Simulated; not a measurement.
# B on W(110): change of the work function, part 3 of 4

Aim: the work function of W(110) at several coverages of B (hollow site), and the dipole that each adsorbate carries.

Plane-wave DFT, PBE, built-in PAW.

So far, work function, upper face (eV): step 2 (the clean slab) 4.84; step 3 (37 atoms, coverage 0.111 ML, cell 3x3) 5.03.

## Step 4: Adsorbate added, k-mesh 6×6×1, coverage 0.25 ML

System of this step: BW16 (B/W(110)). The cell holds 17 atoms: 16 W and 1 B. Cell: a = 5.473 Å, b = 5.473 Å, c = 26.727 Å, α = 90.0°, β = 90.0°, γ = 70.5°. Vacuum lies along c.

Another coverage, to see how the dipoles act on each other as their distance changes.

File input.yaml:

```yaml
crystal:
  lattice:
    - [4.468914857, -3.16, 0.0]
    - [4.468914857, 3.16, 0.0]
    - [0.0, 0.0, 26.7266380145]
  atoms:
    - { symbol: W, position: [0.0, 0.0, 0.3367426908] }
    - { symbol: W, position: [0.25, 0.25, 0.4203468249] }
    - { symbol: W, position: [0.0, 0.0, 0.5053681906] }
    - { symbol: W, position: [0.25, 0.25, 0.5873900628] }
    - { symbol: W, position: [0.0, 0.5, 0.3367426908] }
    - { symbol: W, position: [0.25, 0.75, 0.4203468249] }
    - { symbol: W, position: [0.0, 0.5, 0.5053681906] }
    - { symbol: W, position: [0.25, 0.75, 0.5873900628] }
    - { symbol: W, position: [0.5, 0.0, 0.3367426908] }
    - { symbol: W, position: [0.75, 0.25, 0.4203468249] }
    - { symbol: W, position: [0.5, 0.0, 0.5053681906] }
    - { symbol: W, position: [0.75, 0.25, 0.5873900628] }
    - { symbol: W, position: [0.5, 0.5, 0.3367426908] }
    - { symbol: W, position: [0.75, 0.75, 0.4203468249] }
    - { symbol: W, position: [0.5, 0.5, 0.5053681906] }
    - { symbol: W, position: [0.75, 0.75, 0.5873900628] }
    - { symbol: B, position: [0.42, 0.42, 0.6632573092] }
kpoints:
  mp_grid: { grid: [6, 6, 1] }
hamiltonian:
  xc: pbe
scf:
  occupations: { method: fermi_dirac, width: 0.1 }
  convergence: { dr2_threshold: 1.0e-08 }
efield:
  axis: 3
  dipole_correction: true
  ramp_position: 0.97
  ramp_width: 0.06
relax:
  f_tol: 0.02
  max_steps: 60
  constraints: [{ sites: [0, 1, 4, 5, 8, 9, 12, 13] }]
output:
  dos: { projected: true, e_range: [-8, 4] }
  write_potential: true
  write_density: true
  volumetric_format: npy
  elf: true
```

The run is started by

```bash
$ dft run input.yaml --threads 4 --pin off --max-ram 16384MiB --backend cpu --events-out ev --progress --plain --runs-dir out
```

Numbers of over 12 decimals in the logs are rounded to 6 here.

The log of the run:

```text
[...]
Crystal: 17 atoms, lattice volume = 754.855 Å³
Basis set: ecut = 420 eV, 14765 PW (Γ), exchange–correlation on 80×80×360 points (8 copies of the dense FFT grid, shifted against one another)
Bands: 137, of which v1, the nominal top of the filled ones, is band 114 counted from 1 (113 counted from 0)
Symmetry: 2 space group operations
[...]
k-points: 13 of 36 (time reversal used)
[...]
SCF iter   1: F=—  HF=-166299.763084 eV  |F-HF|=—  |Δ(HF+E_count)|=         —  Δρ=8.29e-3  dr2=6.07e0  ethr=1.77e-3  p=-0.066 e·Å  D=-1.58e-2 V/Å  ΔV_dip=0.42 eV  dr2_dipole=4.32e-1  V_vac-E_F(+/−)=5.50/5.07 eV  ⟨swp⟩=9.2  Hψ=8875  notcnv=0
[...]
SCF iter  10: F=-166299.507214 eV  HF=-166299.507214 eV  |F-HF|=9.90e-9  |Δ(HF+E_count)|=   1.13e-8  Δρ=5.01e-7  dr2=5.50e-9  ethr=4.41e-12  p=-0.089 e·Å  D=-2.13e-2 V/Å  ΔV_dip=0.57 eV  dr2_dipole=3.37e-12  V_vac-E_F(+/−)=5.47/4.90 eV  ⟨swp⟩=12.1  Hψ=13624  notcnv=0
SCF 1 converged in 10 iterations: F = -166299.507214 eV  dr2 = 5.50e-9
[...]
relax step   1: F+E_penalty+E_count = -166299.50721382 eV  Δ(F+E_penalty+E_count) = +0.000e0 eV  max|allowed force component| = 3.610e0 eV/Å  Δτ_max = 0.0000 Å  (10 SCF iters, accepted)
[...]
SCF iter   1: F=—  HF=-166300.625999 eV  |F-HF|=—  |Δ(HF+E_count)|=         —  Δρ=6.48e-3  dr2=2.09e0  ethr=8.54e-4  p=-0.089 e·Å  D=-2.13e-2 V/Å  ΔV_dip=0.57 eV  dr2_dipole=5.98e-1  V_vac-E_F(+/−)=5.51/4.94 eV  ⟨swp⟩=1.8  Hψ=5515  notcnv=0
[...]
eigensolver tolerance schedule calibrated: the retry pair's looser diagonalisation under-reported the residual by θ = 0.07 (0.13/decade); ethr = c·dr2/N_el runs at the constant in force after the calibration composes with the one it found (an armed cap, an earlier calibration), c = 6.1e-2
[...]
SCF iter   2: F=—  HF=-166300.518244 eV  |F-HF|=—  |Δ(HF+E_count)|=   1.08e-1  Δρ=4.00e-3  dr2=3.70e-1  ethr=5.60e-4  p=-0.096 e·Å  D=-2.30e-2 V/Å  ΔV_dip=0.61 eV  dr2_dipole=2.44e-2  V_vac-E_F(+/−)=5.51/4.89 eV  ⟨swp⟩=3.0  Hψ=3635  notcnv=0
[...]
SCF iter  10: F=-166300.466404 eV  HF=-166300.466404 eV  |F-HF|=2.10e-8  |Δ(HF+E_count)|=   1.15e-7  Δρ=5.56e-7  dr2=4.67e-9  ethr=2.68e-12  p=-0.086 e·Å  D=-2.06e-2 V/Å  ΔV_dip=0.55 eV  dr2_dipole=2.14e-10  V_vac-E_F(+/−)=5.44/4.89 eV  ⟨swp⟩=12.5  Hψ=14060  notcnv=0
SCF 2 converged in 10 iterations: F = -166300.466404 eV  dr2 = 4.67e-9
[...]
relax step   2: F+E_penalty+E_count = -166300.46640386 eV  Δ(F+E_penalty+E_count) = -9.592e-1 eV  max|allowed force component| = 3.459e0 eV/Å  Δτ_max = 0.1950 Å  (10 SCF iters, accepted)
[...]
SCF iter   9: F=-166301.112423 eV  HF=-166301.112423 eV  |F-HF|=7.25e-8  |Δ(HF+E_count)|=   1.76e-7  Δρ=9.63e-7  dr2=8.63e-9  ethr=4.41e-12  p=-0.081 e·Å  D=-1.95e-2 V/Å  ΔV_dip=0.52 eV  dr2_dipole=2.58e-11  V_vac-E_F(+/−)=5.40/4.88 eV  ⟨swp⟩=13.6  Hψ=14657  notcnv=0
SCF 3 converged in 9 iterations: F = -166301.112423 eV  dr2 = 8.63e-9
relax step   3: F+E_penalty+E_count = -166301.11242334 eV  Δ(F+E_penalty+E_count) = -6.460e-1 eV  max|allowed force component| = 2.064e0 eV/Å  Δτ_max = 0.1922 Å  (9 SCF iters, accepted)
[...]
relax step   4: F+E_penalty+E_count = -166301.45919434 eV  Δ(F+E_penalty+E_count) = -3.468e-1 eV  max|allowed force component| = 7.537e-1 eV/Å  Δτ_max = 0.1949 Å  (9 SCF iters, accepted)
[...]
relax step   5: F+E_penalty+E_count = -166301.65159120 eV  Δ(F+E_penalty+E_count) = -1.924e-1 eV  max|allowed force component| = 5.910e-1 eV/Å  Δτ_max = 0.1949 Å  (9 SCF iters, accepted)
[...]
relax step   6: F+E_penalty+E_count = -166301.75299205 eV  Δ(F+E_penalty+E_count) = -1.014e-1 eV  max|allowed force component| = 4.305e-1 eV/Å  Δτ_max = 0.2000 Å  (9 SCF iters, accepted)
[...]
relax step   7: F+E_penalty+E_count = -166301.80456320 eV  Δ(F+E_penalty+E_count) = -5.157e-2 eV  max|allowed force component| = 1.123e-1 eV/Å  Δτ_max = 0.2000 Å  (9 SCF iters, accepted)
[...]
relax step   8: F+E_penalty+E_count = -166301.80693888 eV  Δ(F+E_penalty+E_count) = -2.376e-3 eV  max|allowed force component| = 5.331e-2 eV/Å  Δτ_max = 0.0280 Å  (8 SCF iters, accepted)
SCF iter   1: F=—  HF=-166301.806963 eV  |F-HF|=—  |Δ(HF+E_count)|=         —  Δρ=1.71e-4  dr2=2.51e-4  ethr=1.30e-6  p=-0.071 e·Å  D=-1.71e-2 V/Å  ΔV_dip=0.46 eV  dr2_dipole=1.65e-7  V_vac-E_F(+/−)=5.33/4.87 eV  ⟨swp⟩=2.5  Hψ=2853  notcnv=0
[...]
SCF iter   6: F=-166301.807138 eV  HF=-166301.807138 eV  |F-HF|=2.49e-8  |Δ(HF+E_count)|=   8.52e-8  Δρ=5.62e-7  dr2=3.23e-9  ethr=4.41e-12  p=-0.071 e·Å  D=-1.70e-2 V/Å  ΔV_dip=0.46 eV  dr2_dipole=5.81e-12  V_vac-E_F(+/−)=5.32/4.87 eV  ⟨swp⟩=11.9  Hψ=13355  notcnv=0
SCF 9 converged in 6 iterations: F = -166301.807138 eV  dr2 = 3.23e-9
relax step   9: F+E_penalty+E_count = -166301.80713838 eV  Δ(F+E_penalty+E_count) = -1.995e-4 eV  max|allowed force component| = 3.735e-3 eV/Å  Δτ_max = 0.0031 Å  (6 SCF iters, accepted)
[...]
SCF converged after 6 iterations
Free energy (F): -166301.807138 eV
[...]
Internal energy: -166301.457162 eV  (E = F + TS)
E sigma→0 (E₀):  -166301.632150 eV
Entropy (-TS):   -0.349976 eV (-20.587 meV/atom)
Fermi energy:    4.381434 eV
Dipole field:    D = -0.017039 V/Å  (p = -0.071079 e·Å, saw-weighted, corrected)
Work function:   Φ+ = 5.3240 eV   Φ− = 4.8686 eV
[...]
--- Forces (eV/Å), atoms counted from 1 ---
  atom   1  W     -0.00007670    -0.00000000     0.39530600
  atom   2  W      0.08637954     0.00000000    -0.38916415
  atom   3  W     -0.00232268     0.00000000    -0.00219210
  atom   4  W      0.00213293     0.00000000    -0.00220682
  atom   5  W     -0.00000389    -0.00003055     0.42376670
  atom   6  W     -0.00028684    -0.03138381    -0.38075272
  atom   7  W      0.00373550     0.00005612     0.00217396
  atom   8  W     -0.00073566     0.00148872    -0.00010052
  atom   9  W     -0.00000389     0.00003055     0.42376670
  atom  10  W     -0.00028684     0.03138381    -0.38075272
  atom  11  W      0.00373550    -0.00005612     0.00217396
  atom  12  W     -0.00073566    -0.00148872    -0.00010052
  atom  13  W      0.00008169    -0.00000000     0.29456908
  atom  14  W     -0.08563093     0.00000000    -0.38903967
  atom  15  W     -0.00359112     0.00000000    -0.00212412
  atom  16  W     -0.00205382    -0.00000000     0.00219666
  atom  17  B     -0.00034249    -0.00000000     0.00249470
  max |Σ_I F_I| component: 1.44e-5 eV/Å
--- Band table (eV; the first three rows and the last of 13) ---
  k-point 0: bands = [... 110 lower, 4.9494, 5.1129, 5.1375, 5.1658, 5.3490, 5.4855, 5.7875, 5.9470, ... 19 higher]
  k-point 1: bands = [... 110 lower, 4.5037, 4.5987, 4.6534, 4.8579, 5.3418, 5.4527, 5.6347, 5.7244, ... 19 higher]
  k-point 2: bands = [... 110 lower, 3.8387, 3.8662, 4.2931, 4.4556, 4.5969, 4.9400, 5.2403, 5.4386, ... 19 higher]
  k-point 12: bands = [... 110 lower, 3.5978, 3.6901, 3.8876, 3.9385, 3.9444, 4.0306, 4.0363, 4.4747, ... 19 higher]
--- Relaxed structure (9 steps of the walk, 9 accepted, 0 SCFs on fresh bases) ---
  F+E_penalty+E_count = -166301.80713838 eV   max|allowed force component| = 3.735e-3 eV/Å
  atoms:
    - { symbol: W, position: [0.0, 0.0, 0.336743] }
    - { symbol: W, position: [0.25, 0.25, 0.4203468249] }
    - { symbol: W, position: [1.151807014885536e-5, 1.1518070148857508e-5, 0.503082] }
    - { symbol: W, position: [0.260147, 0.260147, 0.590243] }
    - { symbol: W, position: [2.7755575615628914e-17, 0.5, 0.336743] }
    - { symbol: W, position: [0.25, 0.75, 0.4203468249] }
    - { symbol: W, position: [-8.757404195702811e-6, 0.499983, 0.505943] }
    - { symbol: W, position: [0.233909, 0.766131, 0.586999] }
    - { symbol: W, position: [0.5, 2.7755575615628914e-17, 0.336743] }
    - { symbol: W, position: [0.75, 0.25, 0.4203468249] }
    - { symbol: W, position: [0.499983, -8.757404195702811e-6, 0.505943] }
    - { symbol: W, position: [0.766131, 0.233909, 0.586999] }
    - { symbol: W, position: [0.5, 0.5, 0.336743] }
    - { symbol: W, position: [0.75, 0.75, 0.4203468249] }
    - { symbol: W, position: [0.500014, 0.500014, 0.504882] }
    - { symbol: W, position: [0.739898, 0.739898, 0.590224] }
    - { symbol: B, position: [0.500018, 0.500018, 0.633855] }
```

Elapsed: 7.8 min, on 4 threads of Arm Neoverse V1, shared host; peak memory 2.9 GiB; 30 min of CPU time.

The steps of the relaxation:

| step | energy less that of the first step (eV) | largest force component (eV/Å) |
| --- | --- | --- |
| 1 | 0.0000 | 3.6101 |
| 2 | -0.9592 | 3.4595 |
| 3 | -1.6052 | 2.0638 |
| 4 | -1.9520 | 0.7537 |
| 5 | -2.1444 | 0.5910 |
| 6 | -2.2458 | 0.4305 |
| 7 | -2.2973 | 0.1123 |
| 8 | -2.2997 | 0.0533 |
| 9 | -2.2999 | 0.0037 |

The run keeps the 2 symmetry operations that it works with, so distortions that break them were not tested.

The atoms that moved most (Å):

| atom | dx | dy | dz | length |
| --- | --- | --- | --- | --- |
| B17 | 0.715 | 0.000 | -0.786 | 1.063 |
| W4 | 0.091 | 0.000 | 0.076 | 0.118 |
| W16 | -0.090 | 0.000 | 0.076 | 0.118 |
| W8 | 0.000 | 0.102 | -0.010 | 0.102 |
| W12 | 0.000 | -0.102 | -0.010 | 0.102 |
| W3 | 0.000 | 0.000 | -0.061 | 0.061 |
| W11 | 0.000 | 0.000 | 0.015 | 0.015 |
| W7 | 0.000 | 0.000 | 0.015 | 0.015 |

The relaxed structure:

```cif
data_structure
_symmetry_space_group_name_H-M 'P 1'
_symmetry_Int_Tables_number 1
_cell_length_a 5.4733
_cell_length_b 5.4733
_cell_length_c 26.7266
_cell_angle_alpha 90.000
_cell_angle_beta 90.000
_cell_angle_gamma 70.529
_cell_volume 754.85
loop_
_atom_site_label
_atom_site_type_symbol
_atom_site_fract_x
_atom_site_fract_y
_atom_site_fract_z
_atom_site_occupancy
W1 W 0.00000 0.00000 0.33674 1
W2 W 0.25000 0.25000 0.42035 1
W3 W 0.00001 0.00001 0.50308 1
W4 W 0.26015 0.26015 0.59024 1
W5 W 0.00000 0.50000 0.33674 1
W6 W 0.25000 0.75000 0.42035 1
W7 W 0.99999 0.49998 0.50594 1
W8 W 0.23391 0.76613 0.58700 1
W9 W 0.50000 0.00000 0.33674 1
W10 W 0.75000 0.25000 0.42035 1
W11 W 0.49998 0.99999 0.50594 1
W12 W 0.76613 0.23391 0.58700 1
W13 W 0.50000 0.50000 0.33674 1
W14 W 0.75000 0.75000 0.42035 1
W15 W 0.50001 0.50001 0.50488 1
W16 W 0.73990 0.73990 0.59022 1
B17 B 0.50002 0.50002 0.63386 1
```

This step gave:

| Property | Result |
| --- | --- |
| energy at zero smearing | -166301.6322 eV |
| work function, upper face | 5.324 eV |
| work function, lower face | 4.869 eV |
| dipole along the normal | -0.07108 e·Å |
| step between the vacuum levels | 0.4554 eV |

The density of states has structure finer than the step of the table below, so its rows give means over 0.25 eV, whole bins alone (the curve runs from -8 to 1.98 eV). Peaks (eV: height): -3.130: 36.2, -3.070: 29.2, -2.800: 28.5, -2.710: 38.2, -2.500: 27.5, -2.260: 27.4, -1.440: 25.6.

Table of density of states by energy, zero at the Fermi level; means over each step:

| energy (eV) | density of states (states/eV a cell) |
| --- | --- |
| -7.75 | 2.93 |
| -7.50 | 3.00 |
| -7.25 | 2.22 |
| -7.00 | 1.56 |
| -6.75 | 2.54 |
| -6.50 | 3.30 |
| -6.25 | 3.03 |
| -6.00 | 5.50 |
| -5.75 | 9.34 |
| -5.50 | 8.80 |
| -5.25 | 10.9 |
| -5.00 | 12.9 |
| -4.75 | 13.5 |
| -4.50 | 18.2 |
| -4.25 | 12.9 |
| -4.00 | 12.6 |
| -3.75 | 9.25 |
| -3.50 | 9.96 |
| -3.25 | 21.0 |
| -3.00 | 24.9 |
| -2.75 | 25.2 |
| -2.50 | 20.0 |
| -2.25 | 20.5 |
| -2.00 | 20.3 |
| -1.75 | 22.1 |
| -1.50 | 20.0 |
| -1.25 | 16.4 |
| -1.00 | 12.5 |
| -0.75 | 14.1 |
| -0.50 | 13.9 |
| -0.25 | 11.1 |
| 0.00 | 10.1 |
| 0.25 | 11.3 |
| 0.50 | 12.0 |
| 0.75 | 13.1 |
| 1.00 | 16.8 |
| 1.25 | 17.7 |
| 1.50 | 18.8 |
| 1.75 | 20.3 |

Projected DOS per atom over height of the atomic layer and energy from the Fermi level. Layers: W4 W4 W4 W4 B from below.

Ten even steps from '_' (0.05 states/eV) to '@' (1.63 states/eV), each cell a mean:
```
**##****::
********..
**====++..
++::::--..
++::::----
**::--++++
**..::**--
@@====%%--
@@**##%%--
####**%%--
%%%%%%##--
++@@@@++::
::------..
========..
++##**==..
::++++--..
::====..__
..--::____
____..____
__________
________::
______..--
```
Columns: height of the atomic layer (Å) from 9 to 16.9 (not evenly spaced); rows upwards: energy from the Fermi level (eV) from -7.96 to 1.95.

ELF in the ca plane at fractional y = 0.500, with atoms of W and B within 0.2 Å of it. It is the smooth field of the valence electrons, not physical close to the nuclei.

Ten even steps from '0' (0.00) to '9' (0.79), each cell a mean:
```
77476355445348567345445542100000000000000000
47873454345426874354344443110000000000000000
44433554445543443454445554321000000000000000
55444554455654444554456787642100000000000000
34433554445533443454457999863100000000000000
47874454345436874344468889874210000000000000
77476365445358467344566315875210000000000000
86166365455367148344565103775210000000000000
58885354445338886344468657875210000000000000
35653454445534653354458999864200000000000000
54434554445654444554456898753100000000000000
54434554445654444554445666431000000000000000
35653454445434653354444543210000000000000000
58785354445337886344444442100000000000000000
86166355455358248445455542100000000000000000
```
Columns run along c (16.0 Å, from fractional 0.31 to 0.91 of the cell), rows up along a (5.5 Å). Atoms in or near the plane, at fractional coordinates: W at (0.34, 0.00), W at (0.51, 0.00), W at (0.34, 0.50), W at (0.50, 0.50), B at (0.63, 0.50).

Valence density in the ca plane at fractional y = 0.500, with atoms of W and B within 0.2 Å of it. It is the smooth field of the valence electrons, not physical close to the nuclei.

Values in e/Å³, 8 rows by 16 columns, each cell a mean:
```
3.0 2.3 0.3 0.3 1.2 3.8 0.7 0.3 0.2 0.0 0.0 0.0 0.0 0.0 0.0 0.0
0.5 0.5 0.3 0.4 0.3 0.6 0.3 0.4 0.2 0.1 0.0 0.0 0.0 0.0 0.0 0.0
0.9 0.8 0.3 0.3 0.5 1.2 0.3 0.4 0.4 0.2 0.0 0.0 0.0 0.0 0.0 0.0
3.5 2.8 0.3 0.3 1.7 4.4 0.7 0.3 0.6 0.3 0.0 0.0 0.0 0.0 0.0 0.0
3.0 2.3 0.3 0.3 1.3 3.8 0.6 0.3 0.6 0.3 0.0 0.0 0.0 0.0 0.0 0.0
0.5 0.5 0.3 0.4 0.4 0.6 0.3 0.4 0.4 0.1 0.0 0.0 0.0 0.0 0.0 0.0
0.9 0.8 0.3 0.3 0.5 1.2 0.4 0.4 0.2 0.0 0.0 0.0 0.0 0.0 0.0 0.0
3.5 2.8 0.3 0.3 1.5 4.4 0.8 0.3 0.1 0.0 0.0 0.0 0.0 0.0 0.0 0.0
```
Columns run along c (16.0 Å, from fractional 0.31 to 0.91 of the cell), rows up along a (5.5 Å). Atoms in or near the plane, at fractional coordinates: W at (0.34, 0.00), W at (0.51, 0.00), W at (0.34, 0.50), W at (0.50, 0.50), B at (0.63, 0.50).

Electrostatic potential energy in the ca plane at fractional y = 0.500, with atoms of W and B within 0.2 Å of it. With pseudopotentials it is smooth inside the atoms' cores, unlike the true potential.

Ten even steps from '0' (-60 eV) to '9' (10 eV), each cell a mean:
```
40004899999851002789999999999999999999999999
63236899889874235899889999999999999999999999
87778998889987778998889999999999999999999999
98889998889998888998889999999999999999999999
87678998889987678999889999999999999999999999
63236899899874235899988668999999999999999999
40004899999851003799986215899999999999999999
30003799999840002799985104899999999999999999
51015899999862014799987447999999999999999999
75557898889986557899888889999999999999999999
98889998889998888998889999999999999999999999
98888998889998888998889999999999999999999999
75457898889986457899889999999999999999999999
51015899999862013799999999999999999999999999
30003799999850002689999999999999999999999999
```
Columns run along c (16.0 Å, from fractional 0.31 to 0.91 of the cell; values clipped at the 3rd and 97th percentile), rows up along a (5.5 Å). Atoms in or near the plane, at fractional coordinates: W at (0.34, 0.00), W at (0.51, 0.00), W at (0.34, 0.50), W at (0.50, 0.50), B at (0.63, 0.50).

The relaxation took 9 steps and lowered the energy by 2.3 eV; the largest force on the free atoms ends at 0.0037 eV/Å.

By hand: a sheet of dipoles makes a step −p/(ε₀A) in the electron's potential. With e/ε₀ = 180.95 V·Å, p = -0.07108 e·Å and A = 28.24 Å², that is −180.95 × (-0.07108) / 28.24 = +0.455 eV, and the two vacuum levels of the run differ by +0.455 eV.

The covered face has 5.32 eV, +0.48 eV against the clean one; the bare back face has moved by -0.03 eV, a measure of how thin the slab is.

[end of part 3 of 4]

[Logs are printed without paths, hosts, clocks, repeated set-up lines and the standing remarks that a program may print on its own settings, such as how far it seeks lower states.]

[Hosts, paths, dates, database ids (printed as entryN), source tags and the programs' standing remarks are cut or masked in the printed files.]

[Maps of the electrostatic potential energy from the program leave out the sawtooth potential of an applied field or a dipole correction, so their vacuum need not be flat; planar profiles and work functions include it.]

[The density of states shown here was stored with 400 of the rows of the run's finer table, so its peaks can read low, often by over a quarter, or be missed, and its means over a window can be off by a tenth or more.]
